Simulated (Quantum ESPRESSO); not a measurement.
## How the plane-wave cutoff moves the magnetism of SrFe2As2

Wanted: the cheapest choice of the plane-wave cutoff that holds the magnetic results of SrFe2As2.

Main program and level: Quantum ESPRESSO 7.5; PBEsol; plane waves with GBRV 1.5 PBEsol potentials, no spin-orbit coupling (settings of the first rung).

**1. Starting point**

Symmetry: Fmmm, No. 69, orthorhombic system. The conventional cell has a = 5.518 Å, b = 5.578 Å, c = 12.296 Å, α = 90.00°, β = 90.00°, γ = 90.00°. Sr has 8 As at 3.24 to 3.27 Å nearest. Fe has 4 As at 2.39 Å nearest. Nearest to As lie 4 Fe at 2.39 Å and 4 Sr at 3.24 to 3.27 Å. Farther neighbours are not listed.

The cell comes from the Crystallography Open Database.

**2. Rung 1, start ferro ++**

pw.in reads:

```
&CONTROL
  calculation = 'scf'
  prefix = 'pwscf'
  outdir = './tmp'
  pseudo_dir = './pseudo'
  disk_io = 'nowf'
/
&SYSTEM
  ibrav = 0
  celldm(1) = 8
  nat = 5
  ntyp = 3
  ecutwfc = 18
  ecutrho = 126
  nbnd = 38
  occupations = 'smearing'
  smearing = 'fd'
  degauss = 0.00734986
  nspin = 2
  starting_magnetization(1) = 0
  starting_magnetization(2) = 0.175
  starting_magnetization(3) = 0
/
&ELECTRONS
  conv_thr = 1d-08
  electron_maxstep = 150
  mixing_beta = 0.3
/
ATOMIC_SPECIES
Sr     87.6200 sr_pbesol_v1.uspp.F.UPF
Fe     55.8450 fe_pbesol_v1.5.uspp.F.UPF
As     74.9216 as_pbesol_v1.uspp.F.UPF
CELL_PARAMETERS alat
   0.0000000000000    0.6588412025625    1.4523135807163
   0.6516602432889    0.0000000000000    1.4523135807163
   0.6516602432889    0.6588412025625    0.0000000000000
ATOMIC_POSITIONS crystal
Sr      0.0000000000    0.0000000000    0.0000000000
Fe      0.7500000000    0.7500000000    0.7500000000
Fe      0.2500000000    0.2500000000    0.2500000000
As      0.3612000000    0.3612000000    0.6388000000
As      0.6388000000    0.6388000000    0.3612000000
K_POINTS automatic
8 8 8 0 0 0
```

Started as:

```sh
> OMP_NUM_THREADS=1 mpirun -n 4 pw.x -nk 4 -in pw.in > pw.out
```

Log:

```text
Program PWSCF v.7.5 starts

     Message from routine setup:
     using ibrav=0 with symmetry is DISCOURAGED, use correct ibrav instead

     K-points division:     npool     =       4
     Subspace diagonalization in iterative solution of the eigenvalue problem:

     bravais-lattice index     =            0
     lattice parameter (alat)  =       8.0000  a.u.
     unit-cell volume          =     638.5021 (a.u.)^3
     number of atoms/cell      =            5
     number of atomic types    =            3
     number of electrons       =        52.00
     number of Kohn-Sham states=           38
     kinetic-energy cutoff     =      18.0000  Ry
     charge density cutoff     =     126.0000  Ry
     scf convergence threshold =      1.0E-08
     mixing beta               =       0.3000
     number of iterations used =            8  plain     mixing
     Exchange-correlation= SLA  PW   PSX  PSC
                           (   1   4  10   8   0   0   0)

     celldm(1)=   8.000000  celldm(2)=   0.000000  celldm(3)=   0.000000
     celldm(4)=   0.000000  celldm(5)=   0.000000  celldm(6)=   0.000000

     crystal axes: (cart. coord. in units of alat)
               a(1) = (   0.000000   0.658841   1.452314 )
               a(2) = (   0.651660   0.000000   1.452314 )
               a(3) = (   0.651660   0.658841   0.000000 )

     reciprocal axes: (cart. coord. in units 2 pi/alat)
               b(1) = ( -0.767271  0.758908  0.344278 )
               b(2) = (  0.767271 -0.758908  0.344278 )
               b(3) = (  0.767271  0.758908 -0.344278 )

     PseudoPot. # 1 for Sr read from file:
     sr_pbesol_v1.uspp.F.UPF
     Pseudo is Ultrasoft + core correction, Zval = 10.0

     PseudoPot. # 2 for Fe read from file:
     fe_pbesol_v1.5.uspp.F.UPF
     Pseudo is Ultrasoft + core correction, Zval = 16.0

     PseudoPot. # 3 for As read from file:
     as_pbesol_v1.uspp.F.UPF
     Pseudo is Ultrasoft + core correction, Zval =  5.0

     atomic species   valence    mass     pseudopotential
     Sr               10.00    87.62000     Sr( 1.00)
     Fe               16.00    55.84500     Fe( 1.00)
     As                5.00    74.92160     As( 1.00)

     Starting magnetic structure
     atomic species   magnetization
     Sr              0.000
     Fe              0.175
     As              0.000

      8 Sym. Ops., with inversion, found

   Cartesian axes

     site n.     atom                  positions (alat units)
         1        Sr     tau(   1) = (   0.0000000   0.0000000   0.0000000  )
         2        Fe     tau(   2) = (   0.9774904   0.9882618   2.1784704  )
         3        Fe     tau(   3) = (   0.3258301   0.3294206   0.7261568  )
         4        As     tau(   4) = (   0.6516602   0.6588412   1.0491513  )
         5        As     tau(   5) = (   0.6516602   0.6588412   1.8554758  )

     number of k points=    95  Fermi-Dirac smearing, width (Ry)=  0.0073
                       cart. coord. in units 2pi/alat
        k(    1) = (   0.0000000   0.0000000   0.0000000), wk =   0.0019531
        k(    2) = (   0.0959089   0.0948635  -0.0430348), wk =   0.0156250
        k(    3) = (   0.1918177   0.1897271  -0.0860696), wk =   0.0156250
        k(    4) = (   0.2877266   0.2845906  -0.1291043), wk =   0.0156250
        k(    5) = (  -0.3836355  -0.3794541   0.1721391), wk =   0.0078125
        [... 90 further k-points ...]

     Dense  grid:    15265 G-vectors     FFT dimensions: (  45,  45,  27)

     Smooth grid:     6543 G-vectors     FFT dimensions: (  36,  36,  24)

     Check: negative core charge=   -0.000186
     Generating pointlists ...
     new r_m :   0.3161 (alat units)  2.5288 (a.u.) for type    1
     new r_m :   0.2330 (alat units)  1.8639 (a.u.) for type    2
     new r_m :   0.2330 (alat units)  1.8639 (a.u.) for type    3

     Initial potential from superposition of free atoms

     starting charge      49.9688, renormalised to      52.0000

     negative rho (up, down):  3.439E-02 3.440E-02
     Starting wfcs are   47 randomized atomic wfcs

     Self-consistent Calculation

     iteration #  1     ecut=    18.00 Ry     beta= 0.30
     Davidson diagonalization with overlap
     ethr =  1.00E-02,  avg # of iterations =  3.1

     negative rho (up, down):  3.336E-02 3.337E-02

     total energy              =    -645.44257843 Ry
     estimated scf accuracy    <       5.43380721 Ry

     total magnetization       =     2.96 Bohr mag/cell
     absolute magnetization    =     3.29 Bohr mag/cell

     iteration #  2     ecut=    18.00 Ry     beta= 0.30
     Davidson diagonalization with overlap
     ethr =  1.00E-02,  avg # of iterations =  2.0

     negative rho (up, down):  3.312E-02 3.313E-02

     total energy              =    -645.53623712 Ry
     estimated scf accuracy    <       6.67404058 Ry

     total magnetization       =     0.92 Bohr mag/cell
     absolute magnetization    =     1.79 Bohr mag/cell

     [... further iterations left out ...]

     iteration # 25     ecut=    18.00 Ry     beta= 0.30
     Davidson diagonalization with overlap
     ethr =  1.20E-09,  avg # of iterations =  1.9

     negative rho (up, down):  3.300E-02 3.300E-02

     total energy              =    -646.32755779 Ry
     estimated scf accuracy    <       0.00000001 Ry

     total magnetization       =     0.00 Bohr mag/cell
     absolute magnetization    =     0.00 Bohr mag/cell

     iteration # 26     ecut=    18.00 Ry     beta= 0.30
     Davidson diagonalization with overlap
     ethr =  2.48E-11,  avg # of iterations =  2.1

     negative rho (up, down):  3.300E-02 3.300E-02

     Magnetic moment per site  (integrated on atomic sphere of radius R)
     atom   1 (R=0.316)  charge=  8.2324  magn= -0.0000
     atom   2 (R=0.233)  charge= 14.4323  magn= -0.0008
     atom   3 (R=0.233)  charge= 14.4323  magn= -0.0008
     atom   4 (R=0.233)  charge=  2.5889  magn=  0.0000
     atom   5 (R=0.233)  charge=  2.5889  magn=  0.0000

     End of self-consistent calculation

     Number of k-points >= 100: set verbosity='high' to print the bands.

     the Fermi energy is    10.7249 ev

!    total energy              =    -646.32755789 Ry
     estimated scf accuracy    <          2.3E-09 Ry
     smearing contrib. (-TS)   =      -0.01055666 Ry
     internal energy E=F+TS    =    -646.31700124 Ry

     The total energy is F=E-TS. E is the sum of the following terms:
     one-electron contribution =    -444.70681410 Ry
     hartree contribution      =     240.96964822 Ry
     xc contribution           =    -137.37457982 Ry
     ewald contribution        =    -305.20525554 Ry

     total magnetization       =    -0.00 Bohr mag/cell
     absolute magnetization    =     0.00 Bohr mag/cell

     convergence has been achieved in  26 iterations

=------------------------------------------------------------------------------=
   JOB DONE.
=------------------------------------------------------------------------------=
```

Run time: 96 s. Hardware: 4 MPI ranks of Intel Xeon 6975P-C (Granite Rapids), shared host; peak memory 0.4 GiB; 6.4 min of CPU time.

Spin moment in the atom's sphere by atom:

| atom | spin moment in the atom's sphere (μB) |
| --- | --- |
| Sr1 | 0.0000 |
| Fe2 | -0.0008 |
| Fe3 | -0.0008 |
| As4 | 0.0000 |
| As5 | 0.0000 |

Read from the output:

| Property | Result |
| --- | --- |
| magnetization | 0 μB |
| final state | non-magnetic |

**3. Rung 1, start antiferro +-**

pw.in, as its differences from that of step 2:

```diff
@@ -11,6 +11,6 @@
   nat = 5
-  ntyp = 3
+  ntyp = 4
   ecutwfc = 18
   ecutrho = 126
-  nbnd = 38
+  nbnd = 36
   occupations = 'smearing'
@@ -21,3 +21,4 @@
   starting_magnetization(2) = 0.175
-  starting_magnetization(3) = 0
+  starting_magnetization(3) = -0.175
+  starting_magnetization(4) = 0
 /
@@ -30,3 +31,4 @@
 Sr     87.6200 sr_pbesol_v1.uspp.F.UPF
-Fe     55.8450 fe_pbesol_v1.5.uspp.F.UPF
+Fe1    55.8450 fe_pbesol_v1.5.uspp.F.UPF
+Fe2    55.8450 fe_pbesol_v1.5.uspp.F.UPF
 As     74.9216 as_pbesol_v1.uspp.F.UPF
@@ -38,4 +40,4 @@
 Sr      0.0000000000    0.0000000000    0.0000000000
-Fe      0.7500000000    0.7500000000    0.7500000000
-Fe      0.2500000000    0.2500000000    0.2500000000
+Fe1     0.7500000000    0.7500000000    0.7500000000
+Fe2     0.2500000000    0.2500000000    0.2500000000
 As      0.3612000000    0.3612000000    0.6388000000
```

Log:

```text
     [... lines left out ...]
Program PWSCF v.7.5 starts
     [... lines left out ...]
     number of atoms/cell      =            5
     [... lines left out ...]
     number of electrons       =        52.00
     number of Kohn-Sham states=           36
     kinetic-energy cutoff     =      18.0000  Ry
     charge density cutoff     =     126.0000  Ry
     scf convergence threshold =      1.0E-08
     [... lines left out ...]
      4 Sym. Ops. (no inversion) found
     [... lines left out ...]
     number of k points=    95  Fermi-Dirac smearing, width (Ry)=  0.0073
     [... lines left out ...]
     iteration # 24     ecut=    18.00 Ry     beta= 0.30
     [... lines left out ...]
     Magnetic moment per site  (integrated on atomic sphere of radius R)
     atom   1 (R=0.316)  charge=  8.2324  magn= -0.0000
     atom   2 (R=0.233)  charge= 14.4323  magn=  0.0085
     atom   3 (R=0.233)  charge= 14.4323  magn= -0.0083
     atom   4 (R=0.233)  charge=  2.5889  magn= -0.0000
     atom   5 (R=0.233)  charge=  2.5889  magn= -0.0000
     [... lines left out ...]
     the Fermi energy is    10.7249 ev
!    total energy              =    -646.32755780 Ry
     estimated scf accuracy    <          6.4E-09 Ry
     smearing contrib. (-TS)   =      -0.01055680 Ry
     [... lines left out ...]
     total magnetization       =     0.00 Bohr mag/cell
     absolute magnetization    =     0.02 Bohr mag/cell
     convergence has been achieved in  24 iterations
```

Run time: 90 s. Hardware: 4 MPI ranks; peak memory 0.4 GiB; 6 min of CPU time.

Spin moment in the atom's sphere by atom:

| atom | spin moment in the atom's sphere (μB) |
| --- | --- |
| Sr1 | 0.0000 |
| Fe2 | 0.0085 |
| Fe3 | -0.0083 |
| As4 | 0.0000 |
| As5 | 0.0000 |

Read from the output:

```yaml
magnetization: 0 μB
final_state: non-magnetic
```

**4. Rung 2, start ferro ++**

pw.in reads:

```
&CONTROL
  calculation = 'scf'
  prefix = 'pwscf'
  outdir = './tmp'
  pseudo_dir = './pseudo'
  disk_io = 'nowf'
/
&SYSTEM
  ibrav = 0
  celldm(1) = 8
  nat = 5
  ntyp = 3
  ecutwfc = 24
  ecutrho = 168
  nbnd = 38
  occupations = 'smearing'
  smearing = 'fd'
  degauss = 0.00734986
  nspin = 2
  starting_magnetization(1) = 0
  starting_magnetization(2) = 0.175
  starting_magnetization(3) = 0
/
&ELECTRONS
  conv_thr = 1d-08
  electron_maxstep = 150
  mixing_beta = 0.3
/
ATOMIC_SPECIES
Sr     87.6200 sr_pbesol_v1.uspp.F.UPF
Fe     55.8450 fe_pbesol_v1.5.uspp.F.UPF
As     74.9216 as_pbesol_v1.uspp.F.UPF
CELL_PARAMETERS alat
   0.0000000000000    0.6588412025625    1.4523135807163
   0.6516602432889    0.0000000000000    1.4523135807163
   0.6516602432889    0.6588412025625    0.0000000000000
ATOMIC_POSITIONS crystal
Sr      0.0000000000    0.0000000000    0.0000000000
Fe      0.7500000000    0.7500000000    0.7500000000
Fe      0.2500000000    0.2500000000    0.2500000000
As      0.3612000000    0.3612000000    0.6388000000
As      0.6388000000    0.6388000000    0.3612000000
K_POINTS automatic
8 8 8 0 0 0
```

Log:

```text
     [... lines left out ...]
Program PWSCF v.7.5 starts
     [... lines left out ...]
     number of atoms/cell      =            5
     [... lines left out ...]
     number of electrons       =        52.00
     number of Kohn-Sham states=           38
     kinetic-energy cutoff     =      24.0000  Ry
     charge density cutoff     =     168.0000  Ry
     scf convergence threshold =      1.0E-08
     [... lines left out ...]
      8 Sym. Ops., with inversion, found
     [... lines left out ...]
     number of k points=    95  Fermi-Dirac smearing, width (Ry)=  0.0073
     [... lines left out ...]
     iteration # 15     ecut=    24.00 Ry     beta= 0.30
     [... lines left out ...]
     Magnetic moment per site  (integrated on atomic sphere of radius R)
     atom   1 (R=0.316)  charge=  8.2408  magn=  0.0114
     atom   2 (R=0.233)  charge= 14.2566  magn=  1.8885
     atom   3 (R=0.233)  charge= 14.2566  magn=  1.8885
     atom   4 (R=0.233)  charge=  2.5962  magn= -0.0481
     atom   5 (R=0.233)  charge=  2.5962  magn= -0.0481
     [... lines left out ...]
     the Fermi energy is    10.9300 ev
!    total energy              =    -650.09686371 Ry
     estimated scf accuracy    <          5.0E-09 Ry
     smearing contrib. (-TS)   =      -0.01374646 Ry
     [... lines left out ...]
     total magnetization       =     3.77 Bohr mag/cell
     absolute magnetization    =     4.17 Bohr mag/cell
     convergence has been achieved in  15 iterations
```

Elapsed: 75 s, on 4 MPI ranks; peak memory 0.51 GiB.

Numbers from this step:

| Item | Value |
| --- | --- |
| magnetization | 3.768 μB |
| final state | ferromagnetic |
| largest moment | 1.889 μB |

**5. Rung 2, start antiferro +-**

pw.in, as its differences from that of step 4:

```diff
@@ -11,6 +11,6 @@
   nat = 5
-  ntyp = 3
+  ntyp = 4
   ecutwfc = 24
   ecutrho = 168
-  nbnd = 38
+  nbnd = 36
   occupations = 'smearing'
@@ -21,3 +21,4 @@
   starting_magnetization(2) = 0.175
-  starting_magnetization(3) = 0
+  starting_magnetization(3) = -0.175
+  starting_magnetization(4) = 0
 /
@@ -30,3 +31,4 @@
 Sr     87.6200 sr_pbesol_v1.uspp.F.UPF
-Fe     55.8450 fe_pbesol_v1.5.uspp.F.UPF
+Fe1    55.8450 fe_pbesol_v1.5.uspp.F.UPF
+Fe2    55.8450 fe_pbesol_v1.5.uspp.F.UPF
 As     74.9216 as_pbesol_v1.uspp.F.UPF
@@ -38,4 +40,4 @@
 Sr      0.0000000000    0.0000000000    0.0000000000
-Fe      0.7500000000    0.7500000000    0.7500000000
-Fe      0.2500000000    0.2500000000    0.2500000000
+Fe1     0.7500000000    0.7500000000    0.7500000000
+Fe2     0.2500000000    0.2500000000    0.2500000000
 As      0.3612000000    0.3612000000    0.6388000000
```

Log:

```text
     [... lines left out ...]
Program PWSCF v.7.5 starts
     [... lines left out ...]
     number of atoms/cell      =            5
     [... lines left out ...]
     number of electrons       =        52.00
     number of Kohn-Sham states=           36
     kinetic-energy cutoff     =      24.0000  Ry
     charge density cutoff     =     168.0000  Ry
     scf convergence threshold =      1.0E-08
     [... lines left out ...]
      4 Sym. Ops. (no inversion) found
     [... lines left out ...]
     number of k points=    95  Fermi-Dirac smearing, width (Ry)=  0.0073
     [... lines left out ...]
     iteration # 15     ecut=    24.00 Ry     beta= 0.30
     [... lines left out ...]
     Magnetic moment per site  (integrated on atomic sphere of radius R)
     atom   1 (R=0.316)  charge=  8.2318  magn=  0.0000
     atom   2 (R=0.233)  charge= 14.2633  magn=  1.8737
     atom   3 (R=0.233)  charge= 14.2634  magn= -1.8737
     atom   4 (R=0.233)  charge=  2.6047  magn=  0.0000
     atom   5 (R=0.233)  charge=  2.6047  magn= -0.0000
     [... lines left out ...]
     the Fermi energy is    11.0014 ev
!    total energy              =    -650.11006222 Ry
     estimated scf accuracy    <          6.8E-09 Ry
     smearing contrib. (-TS)   =      -0.01175606 Ry
     [... lines left out ...]
     total magnetization       =     0.00 Bohr mag/cell
     absolute magnetization    =     4.19 Bohr mag/cell
     convergence has been achieved in  15 iterations
```

It took 69 s on 4 MPI ranks; peak memory 0.51 GiB.

Read from the output:

| Item | Value |
| --- | --- |
| magnetization | 0 μB |
| final state | antiferromagnetic |
| largest moment | 1.874 μB |

**6. Rung 3, start ferro ++**

pw.in reads:

```
&CONTROL
  calculation = 'scf'
  prefix = 'pwscf'
  outdir = './tmp'
  pseudo_dir = './pseudo'
  disk_io = 'nowf'
/
&SYSTEM
  ibrav = 0
  celldm(1) = 8
  nat = 5
  ntyp = 3
  ecutwfc = 32
  ecutrho = 224
  nbnd = 38
  occupations = 'smearing'
  smearing = 'fd'
  degauss = 0.00734986
  nspin = 2
  starting_magnetization(1) = 0
  starting_magnetization(2) = 0.175
  starting_magnetization(3) = 0
/
&ELECTRONS
  conv_thr = 1d-08
  electron_maxstep = 150
  mixing_beta = 0.3
/
ATOMIC_SPECIES
Sr     87.6200 sr_pbesol_v1.uspp.F.UPF
Fe     55.8450 fe_pbesol_v1.5.uspp.F.UPF
As     74.9216 as_pbesol_v1.uspp.F.UPF
CELL_PARAMETERS alat
   0.0000000000000    0.6588412025625    1.4523135807163
   0.6516602432889    0.0000000000000    1.4523135807163
   0.6516602432889    0.6588412025625    0.0000000000000
ATOMIC_POSITIONS crystal
Sr      0.0000000000    0.0000000000    0.0000000000
Fe      0.7500000000    0.7500000000    0.7500000000
Fe      0.2500000000    0.2500000000    0.2500000000
As      0.3612000000    0.3612000000    0.6388000000
As      0.6388000000    0.6388000000    0.3612000000
K_POINTS automatic
8 8 8 0 0 0
```

Log:

```text
     [... lines left out ...]
Program PWSCF v.7.5 starts
     [... lines left out ...]
     number of atoms/cell      =            5
     [... lines left out ...]
     number of electrons       =        52.00
     number of Kohn-Sham states=           38
     kinetic-energy cutoff     =      32.0000  Ry
     charge density cutoff     =     224.0000  Ry
     scf convergence threshold =      1.0E-08
     [... lines left out ...]
      8 Sym. Ops., with inversion, found
     [... lines left out ...]
     number of k points=    95  Fermi-Dirac smearing, width (Ry)=  0.0073
     [... lines left out ...]
     iteration # 82     ecut=    32.00 Ry     beta= 0.30
     [... lines left out ...]
[key lines of the parts left out:]
total energy              =    -650.58677316 Ry
total magnetization       =     3.65 Bohr mag/cell
```

Wall time 12 min (4 MPI ranks); peak memory 0.67 GiB.

Residual by cycle:

cycle, log10 residual and a bar from the least value:
```
        1        1.2 ##############################
        8       -2.1 ########
       16       -3.2 #
       23       -2.6 #####
       30       -2.8 ###
       37       -2.9 ###
       45       -2.4 ######
       52       -3.1 ##
       59       -3.3 
       66       -2.6 #####
       74       -3.3 
       81       -3.1 #
```

The run was cut off at its time limit.

After 81 cycles the residual stands at 7.5e-4.

[end of part 1 of 2]

[Logs and program files are shortened in this print: banners, set-up blocks, solver, clock and traceback lines can be left out without a mark of their own.]

[Logs are printed without paths, hosts, clocks, repeated set-up lines and the standing remarks that a program may print on its own settings, such as how far it seeks lower states.]

[Hosts, paths, dates, database ids (printed as entryN), source tags and the programs' standing remarks are cut or masked in the printed files.]

[Where a cell is said to come from a database of computed structures, the database is the Materials Project.]
